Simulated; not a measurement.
# Simulated STM of Pb(110)-(1x2) missing row

Aim: Tersoff-Hamann images and vacuum spectra of Pb(110)-(1x2) missing row.

Calculated with an electronic-structure code; plane-wave DFT, r2SCAN, built-in PAW, in the first sound run; inputs show where later runs differ.

### 1. Starting point

The cell holds 9 atoms: 9 Pb. Its edges and angles: a = 9.900 Å, b = 3.500 Å, c = 24.000 Å, α = 90.0°, β = 90.0°, γ = 90.0°. Vacuum lies along c.

### 2. Relaxing the slab

The structure is relaxed first, because levels and dipoles at a surface follow the positions of the outer atoms.

input.yaml reads:

```yaml
crystal:
  lattice:
    - [9.9, 0.0, 0.0]
    - [0.0, 3.5001785669, 0.0]
    - [0.0, 0.0, 24.0003571337]
  atoms:
    - { symbol: Pb, position: [0.0, 0.0, 0.3541613965] }
    - { symbol: Pb, position: [0.5, 0.0, 0.3541613965] }
    - { symbol: Pb, position: [0.25, 0.5, 0.4270806983] }
    - { symbol: Pb, position: [0.75, 0.5, 0.4270806983] }
    - { symbol: Pb, position: [0.0, 0.0, 0.5] }
    - { symbol: Pb, position: [0.5, 0.0, 0.5] }
    - { symbol: Pb, position: [0.25, 0.5, 0.5729193017] }
    - { symbol: Pb, position: [0.75, 0.5, 0.5729193017] }
    - { symbol: Pb, position: [0.0, 0.0, 0.6458386035] }
kpoints:
  mp_grid: { grid: [3, 8, 1] }
hamiltonian:
  xc: r2scan
scf:
  occupations: { method: fermi_dirac, width: 0.1 }
  convergence: { dr2_threshold: 1.0e-08 }
efield:
  axis: 3
  dipole_correction: true
  ramp_position: 0.97
  ramp_width: 0.06
relax:
  f_tol: 0.015
  max_steps: 90
  constraints: [{ sites: [0, 1, 2, 3] }]
output:
  write_potential: true
  write_density: true
  volumetric_format: npy
```

Started as:

```bash
$ dft run input.yaml --threads 4 --pin off --max-ram 6144MiB --backend cpu --events-out ev --progress --plain --runs-dir out
```

Numbers of over 12 decimals in the logs are rounded to 6 here.

What it wrote:

```text
Engine: dft, x86_64-unknown-linux-gnu
Pseudopotentials: kind: paw
Pseudopotential: Pb, paw, valence charge 14, recommended cutoff 500 eV (meta_gga), Pb.paw
Functional definition: r2SCAN
  parameter k0 = 0.174
  parameter k1 = 0.065
  parameter a1 = 4.9479
  exchange = r2scan_x(k0 = k0, k1 = k1, a1 = a1)
  correlation = r2scan_c
Crystal: 9 atoms, lattice volume = 831.655 Å³
Basis set: ecut = 500 eV, 21171 PW (Γ), exchange–correlation on 300×108×720 points (64 copies of the dense FFT grid, shifted against one another)
Bands: 76, of which v1, the nominal top of the filled ones, is band 63 counted from 1 (62 counted from 0)
Symmetry: 4 space group operations
Space group: Pmm2 (ITA 25), of the structure as read, at distance tolerance 9.4e-5 Å
k-points: 10 of 24
Non-local potential: Pb, projectors of the file, l = 0: 2, l = 1: 2, l = 2: 2, l = 3: 2
PAW form: soft (Blöchl's): semilocal exchange-correlation on the pseudo side does not see the compensation charge
PAW frozen core: Pb, regenerated for the run's functional (the file was generated under x = pbe(κ = 0.804, μ = 0.219515), c = pbe(β = 0.066725))
PAW one-centre angular grid: Pb, 590 points (default); XC on 160 Gauss nodes
Initial density: superposition of atomic densities (neutral atoms: chi_scale 0, normalization atom), corrected by the library's trained network
Initial wavefunctions: pseudopotential atomic-orbital guess
Functional: x = r2scan, c = r2scan; τ floored in thin density (d = 2e-4 eV/Å³)
SCF iter   1: F=—  HF=-107286.138373 eV  |F-HF|=—  |Δ(HF+E_count)|=         —  Δρ=4.01e-3  dr2=1.31e-1  dr2_τ=7.98e-3  ethr=1.77e-3  p=-0.018 e·Å  D=-3.98e-3 V/Å  ΔV_dip=0.10 eV  dr2_dipole=1.11e-3  V_vac-E_F(+/−)=3.75/3.66 eV  ⟨swp⟩=9.4  Hψ=3289  notcnv=0
efield: sawtooth ramp at fractional position 0.9700 (set: `efield.ramp_position`, or a place that a band, a saddle search or an elastic batch's reference lends), width 0.0600; the density the first Hamiltonian is built on has a dipole p = -0.018 e·Å; the dipole correction subtracts the counter field D = -3.98e-3 V/Å, which shifts the + side's vacuum level by +0.10 eV against the − side's; the planar-averaged density in the ramp window peaks in size at 1.5e-5 e/Å³
preconditioner: auto → LDOS  [metal: Δε(μ)=0.123 eV  Ē_g=16.310 eV  σ=0.100 eV  W_gap=0.29  n_scr=110 (ndim 8)  ℏωp=14.5 eV  f_vac=0.597  D(μ)=3.96/eV (n_scr^D=16)  β→1.0]
SCF iter   2: F=—  HF=-107286.150655 eV  |F-HF|=—  |Δ(HF+E_count)|=   1.23e-2  Δρ=2.41e-3  dr2=4.24e-2  dr2_τ=1.06e-3  ethr=1.04e-4  p=-0.015 e·Å  D=-3.34e-3 V/Å  ΔV_dip=0.08 eV  dr2_dipole=1.37e-4  V_vac-E_F(+/−)=3.74/3.66 eV  ⟨swp⟩=2.5  Hψ=1643  notcnv=0  defer=11
SCF iter   3: F=—  HF=-107286.134611 eV  |F-HF|=—  |Δ(HF+E_count)|=   1.60e-2  Δρ=3.13e-4  dr2=1.19e-3  dr2_τ=3.15e-5  ethr=3.36e-5  p=-0.016 e·Å  D=-3.47e-3 V/Å  ΔV_dip=0.08 eV  dr2_dipole=1.41e-6  V_vac-E_F(+/−)=3.75/3.66 eV  ⟨swp⟩=2.0  Hψ=1441  notcnv=0  defer=11
SCF iter   4: F=—  HF=-107286.135545 eV  |F-HF|=—  |Δ(HF+E_count)|=   9.35e-4  Δρ=1.01e-4  dr2=2.44e-4  dr2_τ=6.61e-6  ethr=9.43e-7  p=-0.015 e·Å  D=-3.20e-3 V/Å  ΔV_dip=0.08 eV  dr2_dipole=2.53e-6  V_vac-E_F(+/−)=3.74/3.67 eV  ⟨swp⟩=2.0  Hψ=1418  notcnv=0  defer=11
SCF iter   5: F=—  HF=-107286.135570 eV  |F-HF|=—  |Δ(HF+E_count)|=   2.44e-5  Δρ=3.90e-5  dr2=1.87e-5  dr2_τ=7.00e-7  ethr=1.93e-7  p=-0.015 e·Å  D=-3.28e-3 V/Å  ΔV_dip=0.08 eV  dr2_dipole=1.54e-8  V_vac-E_F(+/−)=3.74/3.66 eV  ⟨swp⟩=2.0  Hψ=1336  notcnv=0  defer=11
SCF iter   6: F=—  HF=-107286.135562 eV  |F-HF|=—  |Δ(HF+E_count)|=   8.13e-6  Δρ=8.77e-6  dr2=1.62e-6  dr2_τ=4.84e-8  ethr=1.48e-8  p=-0.015 e·Å  D=-3.30e-3 V/Å  ΔV_dip=0.08 eV  dr2_dipole=7.15e-9  V_vac-E_F(+/−)=3.74/3.66 eV  ⟨swp⟩=2.0  Hψ=1395  notcnv=0  defer=11
SCF iter   7: F=—  HF=-107286.135215 eV  |F-HF|=—  |Δ(HF+E_count)|=   3.47e-4  Δρ=3.32e-6  dr2=1.79e-7  dr2_τ=4.94e-9  ethr=1.28e-9  p=-0.015 e·Å  D=-3.30e-3 V/Å  ΔV_dip=0.08 eV  dr2_dipole=1.02e-8  V_vac-E_F(+/−)=3.74/3.66 eV  ⟨swp⟩=2.0  Hψ=1389  notcnv=0  defer=11
SCF iter   8: F=—  HF=-107286.135215 eV  |F-HF|=—  |Δ(HF+E_count)|=   7.56e-8  Δρ=1.29e-6  dr2=2.29e-8  dr2_τ=1.13e-9  ethr=1.42e-10  p=-0.015 e·Å  D=-3.31e-3 V/Å  ΔV_dip=0.08 eV  dr2_dipole=7.47e-11  V_vac-E_F(+/−)=3.74/3.66 eV  ⟨swp⟩=2.0  Hψ=1394  notcnv=0  defer=11
SCF iter   9: F=-107286.135215 eV  HF=-107286.135215 eV  |F-HF|=1.19e-9  |Δ(HF+E_count)|=   8.96e-9  Δρ=2.92e-7  dr2=1.17e-9  dr2_τ=4.96e-11  ethr=7.94e-12  p=-0.015 e·Å  D=-3.31e-3 V/Å  ΔV_dip=0.08 eV  dr2_dipole=3.49e-11  V_vac-E_F(+/−)=3.74/3.66 eV  ⟨swp⟩=9.9  Hψ=5524  notcnv=0
SCF 1 converged in 9 iterations: F = -107286.135215 eV  dr2 = 1.17e-9
  greatest PAW one-centre occupation: 0.977 electrons in one spin orbital (limit 2), on the Pb atom at site 0 (counted from 0), in its partial waves of l = 2
relax step   1: F+E_penalty+E_count = -107286.13521518 eV  Δ(F+E_penalty+E_count) = +0.000e0 eV  max|allowed force component| = 5.048e-1 eV/Å  Δτ_max = 0.0000 Å  (9 SCF iters, accepted)
Initial density: handed on by an earlier stage of this run
Initial wavefunctions: those handed on with the density
iter 1 solved again at ethr=1.88e-4 eV; its pass at ethr=3.10e-3 eV (dr2=2.37e-1 eV) is discarded
SCF iter   1: F=—  HF=-107285.242052 eV  |F-HF|=—  |Δ(HF+E_count)|=         —  Δρ=2.47e-3  dr2=2.43e-1  dr2_τ=1.35e0  ethr=1.88e-4  p=-0.015 e·Å  D=-3.31e-3 V/Å  ΔV_dip=0.08 eV  dr2_dipole=7.07e-2  V_vac-E_F(+/−)=3.70/3.62 eV  ⟨swp⟩=1.1  Hψ=2904  notcnv=0  defer=5
efield: sawtooth ramp at fractional position 0.9700 (set: `efield.ramp_position`, or a place that a band, a saddle search or an elastic batch's reference lends), width 0.0600; the density the first Hamiltonian is built on has a dipole p = -0.015 e·Å; the dipole correction subtracts the counter field D = -3.31e-3 V/Å, which shifts the + side's vacuum level by +0.08 eV against the − side's; the planar-averaged density in the ramp window peaks in size at 5.9e-8 e/Å³
preconditioner: auto → LDOS  [metal: Δε(μ)=0.193 eV  Ē_g=16.278 eV  σ=0.100 eV  W_gap=0.41  n_scr=110 (ndim 8)  ℏωp=14.5 eV  f_vac=0.604  D(μ)=3.67/eV (n_scr^D=16)  β→1.0]
SCF iter   2: F=—  HF=-107286.298429 eV  |F-HF|=—  |Δ(HF+E_count)|=    1.06e0  Δρ=3.80e-3  dr2=5.67e-1  dr2_τ=4.43e-3  ethr=1.88e-4  p=0.043 e·Å  D=9.25e-3 V/Å  ΔV_dip=-0.22 eV  dr2_dipole=1.60e-1  V_vac-E_F(+/−)=3.48/3.70 eV  ⟨swp⟩=3.3  Hψ=1770  notcnv=0  defer=5  recentre
[...]
preconditioner: auto → LDOS  [insulator: Δε(μ)=0.247 eV  Ē_g=16.265 eV  σ=0.100 eV  W_gap=0.51  n_scr=110 (ndim 8)  ℏωp=14.5 eV  f_vac=0.605  D(μ)=3.67/eV (n_scr^D=16)  ε∞_Penn≈1.8  β→1.0]
SCF iter   2: F=—  HF=-107286.219677 eV  |F-HF|=—  |Δ(HF+E_count)|=   4.03e-3  Δρ=1.16e-4  dr2=2.30e-4  dr2_τ=2.83e-6  ethr=9.06e-8  p=-0.021 e·Å  D=-4.52e-3 V/Å  ΔV_dip=0.11 eV  dr2_dipole=7.83e-8  V_vac-E_F(+/−)=3.77/3.66 eV  ⟨swp⟩=3.0  Hψ=1693  notcnv=0  defer=14
SCF iter   3: F=—  HF=-107286.219619 eV  |F-HF|=—  |Δ(HF+E_count)|=   5.78e-5  Δρ=3.64e-5  dr2=1.70e-5  dr2_τ=2.31e-7  ethr=9.06e-8  p=-0.021 e·Å  D=-4.48e-3 V/Å  ΔV_dip=0.11 eV  dr2_dipole=8.05e-7  V_vac-E_F(+/−)=3.77/3.66 eV  ⟨swp⟩=2.0  Hψ=1362  notcnv=0  defer=14
SCF iter   4: F=—  HF=-107286.219635 eV  |F-HF|=—  |Δ(HF+E_count)|=   1.64e-5  Δρ=1.15e-5  dr2=1.55e-6  dr2_τ=8.16e-8  ethr=1.35e-8  p=-0.021 e·Å  D=-4.52e-3 V/Å  ΔV_dip=0.11 eV  dr2_dipole=5.46e-12  V_vac-E_F(+/−)=3.77/3.66 eV  ⟨swp⟩=2.3  Hψ=1352  notcnv=0  defer=14
SCF iter   5: F=—  HF=-107286.219289 eV  |F-HF|=—  |Δ(HF+E_count)|=   3.46e-4  Δρ=5.88e-6  dr2=7.65e-7  dr2_τ=1.88e-8  ethr=1.23e-9  p=-0.021 e·Å  D=-4.52e-3 V/Å  ΔV_dip=0.11 eV  dr2_dipole=1.84e-9  V_vac-E_F(+/−)=3.77/3.66 eV  ⟨swp⟩=2.0  Hψ=1397  notcnv=0  defer=14
SCF iter   6: F=—  HF=-107286.219289 eV  |F-HF|=—  |Δ(HF+E_count)|=   1.31e-7  Δρ=2.27e-6  dr2=7.10e-8  dr2_τ=5.80e-10  ethr=6.07e-10  p=-0.021 e·Å  D=-4.52e-3 V/Å  ΔV_dip=0.11 eV  dr2_dipole=4.00e-10  V_vac-E_F(+/−)=3.77/3.66 eV  ⟨swp⟩=2.0  Hψ=1159  notcnv=0  defer=14
SCF iter   7: F=-107286.219289 eV  HF=-107286.219289 eV  |F-HF|=1.18e-9  |Δ(HF+E_count)|=   3.17e-9  Δρ=6.30e-7  dr2=5.37e-9  dr2_τ=5.79e-11  ethr=7.94e-12  p=-0.021 e·Å  D=-4.52e-3 V/Å  ΔV_dip=0.11 eV  dr2_dipole=2.51e-12  V_vac-E_F(+/−)=3.77/3.66 eV  ⟨swp⟩=8.4  Hψ=6093  notcnv=0
SCF 6 converged in 7 iterations: F = -107286.219289 eV  dr2 = 5.37e-9
relax step   6: F+E_penalty+E_count = -107286.21928928 eV  Δ(F+E_penalty+E_count) = -1.007e-4 eV  max|allowed force component| = 3.217e-4 eV/Å  Δτ_max = 0.0070 Å  (7 SCF iters, accepted)
NSCF: frozen V_eff on 10 k-points
the band table was solved once a step of the walk had ended and its energy, with any forces and stress, was formed, with the checks that follow a solve (3717 applications of the Hamiltonian). They found nothing against the state; the energy, forces and stress were not computed again (output.eigenvalues in the input reference)
iter 1 solved again at ethr=4.31e-12 eV; its pass at ethr=3.10e-3 eV (dr2=5.43e-9 eV) is discarded
SCF iter   1: F=—  HF=-107286.219289 eV  |F-HF|=—  |Δ(HF+E_count)|=         —  Δρ=6.30e-7  dr2=5.37e-9  dr2_τ=5.79e-11  ethr=4.31e-12  p=-0.021 e·Å  D=-4.52e-3 V/Å  ΔV_dip=0.11 eV  dr2_dipole=2.51e-12  V_vac-E_F(+/−)=3.77/3.66 eV  ⟨swp⟩=2.3  Hψ=3228  notcnv=0
efield: sawtooth ramp at fractional position 0.9700 (kept from the solve that this one continues, or follows in the run), width 0.0600; the density the first Hamiltonian is built on has a dipole p = -0.021 e·Å; the dipole correction subtracts the counter field D = -4.52e-3 V/Å, which shifts the + side's vacuum level by +0.11 eV against the − side's; the planar-averaged density in the ramp window peaks in size at 6.2e-8 e/Å³
preconditioner: auto → LDOS  [insulator: Δε(μ)=0.246 eV  Ē_g=16.264 eV  σ=0.100 eV  W_gap=0.51  n_scr=110 (ndim 8)  ℏωp=14.5 eV  f_vac=0.605  D(μ)=3.68/eV (n_scr^D=16)  ε∞_Penn≈1.8  β→1.0]
SCF iter   2: F=-107286.219289 eV  HF=-107286.219289 eV  |F-HF|=3.64e-9  |Δ(HF+E_count)|=   1.64e-9  Δρ=4.89e-7  dr2=5.22e-9  dr2_τ=1.48e-10  ethr=4.26e-12  p=-0.021 e·Å  D=-4.52e-3 V/Å  ΔV_dip=0.11 eV  dr2_dipole=1.11e-10  V_vac-E_F(+/−)=3.77/3.66 eV  ⟨swp⟩=9.3  Hψ=5215  notcnv=0
SCF 7 converged in 2 iterations: F = -107286.219289 eV  dr2 = 5.22e-9
NSCF: frozen V_eff on 10 k-points
the band table was solved once a step of the walk had ended and its energy, with any forces and stress, was formed, with the checks that follow a solve (3429 applications of the Hamiltonian). They found nothing against the state; the energy, forces and stress were not computed again (output.eigenvalues in the input reference)
WARN: The output density's exchange-correlation potential varies sharply where the density is thin. Do not read a vacuum level from v_tot or v_xc, or from such a field of the output density. On a cell that repeats whose density bears no net charge and no dipole along the vacuum's axis use v_es (v_loc + v_h of the components); under efield.dipole_correction with no amplitude use v_es + v_field, which holds any externa [...]
SCF converged after 2 iterations
Free energy (F): -107286.219289 eV
Harris-Foulkes:  -107286.219289 eV  (|F-HF|=3.64e-9)
Internal energy: -107286.088721 eV  (E = F + TS)
E sigma→0 (E₀):  -107286.154005 eV
Entropy (-TS):   -0.130569 eV (-14.508 meV/atom)
Fermi energy:    1.070947 eV
Dipole field:    D = -0.004528 V/Å  (p = -0.020810 e·Å, saw-weighted, corrected)
Work function:   Φ+ = 3.7698 eV   Φ− = 3.6612 eV
Levels:          The Fermi level and band energies are counted from a zero that moves with the ramp; work functions are not
--- Per-component energies (eV) ---
  E_band       = -1638.662059
  E_kinetic    = 2591.522792
  E_local      = -85260.615898  (includes V_loc(G=0)·N_el)
  E_nonlocal   = 3153.107386
  E_hartree    = 41087.606012
  E_xc         = -1867.331261
  E_vxc        = -1300.435417  (∫ρ·V_xc dr)
  E_paw        = -93905.951887  (= ΣΔE_a)
  E_vpaw       = -3095.261905  (= ΣTr[D̂ρ^β])
  E_aug_tail   = 0.000172  (compensation charges beyond the density's cutoff)
  E_vtau       = 98.052588  (kinetic-family band-sum trace: ∫τ·v_τ [+ j·A + Jᵃ·Aᵃ] dr)
  E_efield     = 0.000047  (sawtooth field / dipole correction)
  E_vefield    = -0.251850  (∫n·V_field dr)
  E_ewald      = 26906.884394
  E_core_change = 8.689522  (= ΣΔE_core)
  E_smearing   = -0.130569  (= −TS)
  E_closure    = 0.000000  (closes the sum)
  Σ components = -107286.219289   (vs F -107286.219289, Δ=0.00e0)
--- Forces (eV/Å), atoms counted from 1 ---
  atom   1  Pb     0.00000000     0.00000000     0.47967292
  atom   2  Pb     0.00000000     0.00000000     0.33122652
  atom   3  Pb     0.07758726     0.00000000    -0.40573313
  atom   4  Pb    -0.07758726     0.00000000    -0.40573313
  atom   5  Pb     0.00000000     0.00000000     0.00029493
  atom   6  Pb     0.00000000     0.00000000     0.00010519
  atom   7  Pb    -0.00003181     0.00000000     0.00006577
  atom   8  Pb     0.00003181     0.00000000     0.00006577
  atom   9  Pb     0.00000000     0.00000000     0.00002925
  max |Σ_I F_I| component: 5.92e-6 eV/Å
--- Band table (eV; the first three rows and the last of 10) ---
  k-point 0: bands = [... 59 lower, 0.0801, 0.5487, 0.7641, 1.9182, 2.1398, 2.7490, 3.4566, 3.6684, ... 9 higher]
  k-point 1: bands = [... 59 lower, 0.1876, 0.7206, 0.8040, 1.9772, 1.9842, 2.1796, 2.7280, 3.1296, ... 9 higher]
  k-point 2: bands = [... 59 lower, 0.0286, 0.0964, 0.3766, 0.5825, 1.3105, 1.5027, 1.6712, 2.2230, ... 9 higher]
  k-point 9: bands = [... 59 lower, -1.2534, -1.0654, -0.9153, -0.8394, 0.8809, 1.3351, 1.6238, 2.1817, ... 9 higher]
--- Relaxed structure (6 steps of the walk, 6 accepted, 0 SCFs on fresh bases) ---
  F+E_penalty+E_count = -107286.21928928 eV   max|allowed force component| = 3.217e-4 eV/Å
  atoms:
    - { symbol: Pb, position: [0.0, 0.0, 0.3541613965] }
    - { symbol: Pb, position: [0.5, 0.0, 0.3541613965] }
    - { symbol: Pb, position: [0.25, 0.5, 0.4270806983] }
    - { symbol: Pb, position: [0.750000, 0.5, 0.4270806983] }
    - { symbol: Pb, position: [0.0, 0.0, 0.499205] }
    - { symbol: Pb, position: [0.5, 0.0, 0.495806] }
    - { symbol: Pb, position: [0.243885, 0.5, 0.570230] }
    - { symbol: Pb, position: [0.756115, 0.5, 0.570230] }
    - { symbol: Pb, position: [0.0, 0.0, 0.636442] }
```

Run time: 66 s. Hardware: 4 threads of AMD EPYC 9R45, shared host; peak memory 3.2 GiB.

Relaxation path:

| step | energy less that of the first step (eV) | largest force component (eV/Å) |
| --- | --- | --- |
| 1 | 0.0000 | 0.5048 |
| 2 | -0.0798 | 0.0935 |
| 3 | -0.0835 | 0.0378 |
| 4 | -0.0838 | 0.0238 |
| 5 | -0.0840 | 0.0166 |
| 6 | -0.0841 | 0.0003 |

Forces are held to the 4 operations that the run works with; a distortion that breaks them can't arise in this run.

The atoms that moved most (Å):

```
atom      dx     dy      dz  length
 Pb9   0.000  0.000  -0.226   0.226
 Pb6   0.000  0.000  -0.101   0.101
 Pb8   0.061  0.000  -0.065   0.088
 Pb7  -0.061  0.000  -0.065   0.088
 Pb5   0.000  0.000  -0.019   0.019
```

The relaxed structure:

```cif
data_structure
_symmetry_space_group_name_H-M 'P 1'
_symmetry_Int_Tables_number 1
_cell_length_a 9.9000
_cell_length_b 3.5002
_cell_length_c 24.0004
_cell_angle_alpha 90.000
_cell_angle_beta 90.000
_cell_angle_gamma 90.000
_cell_volume 831.65
loop_
_atom_site_label
_atom_site_type_symbol
_atom_site_fract_x
_atom_site_fract_y
_atom_site_fract_z
_atom_site_occupancy
Pb1 Pb 0.00000 0.00000 0.35416 1
Pb2 Pb 0.50000 0.00000 0.35416 1
Pb3 Pb 0.25000 0.50000 0.42708 1
Pb4 Pb 0.75000 0.50000 0.42708 1
Pb5 Pb 0.00000 0.00000 0.49921 1
Pb6 Pb 0.50000 0.00000 0.49581 1
Pb7 Pb 0.24389 0.50000 0.57023 1
Pb8 Pb 0.75611 0.50000 0.57023 1
Pb9 Pb 0.00000 0.00000 0.63644 1
```

This step gave:

```
energy at zero smearing        : -107286.1540 eV
work function, upper face      : 3.770 eV
work function, lower face      : 3.661 eV
dipole along the normal        : -0.02081 e·Å
step between the vacuum levels : 0.1087 eV
```

The relaxation took 6 steps and lowered the energy by 0.084 eV; the largest force on the free atoms ends at 3.2e-4 eV/Å.

The work function of the upper face is 3.77 eV.

(Continued in part 2 of 3.)

[Logs are printed without paths, hosts, clocks, repeated set-up lines and the standing remarks that a program may print on its own settings, such as how far it seeks lower states.]

[Hosts, paths, dates, database ids (printed as entryN), source tags and the programs' standing remarks are cut or masked in the printed files.]
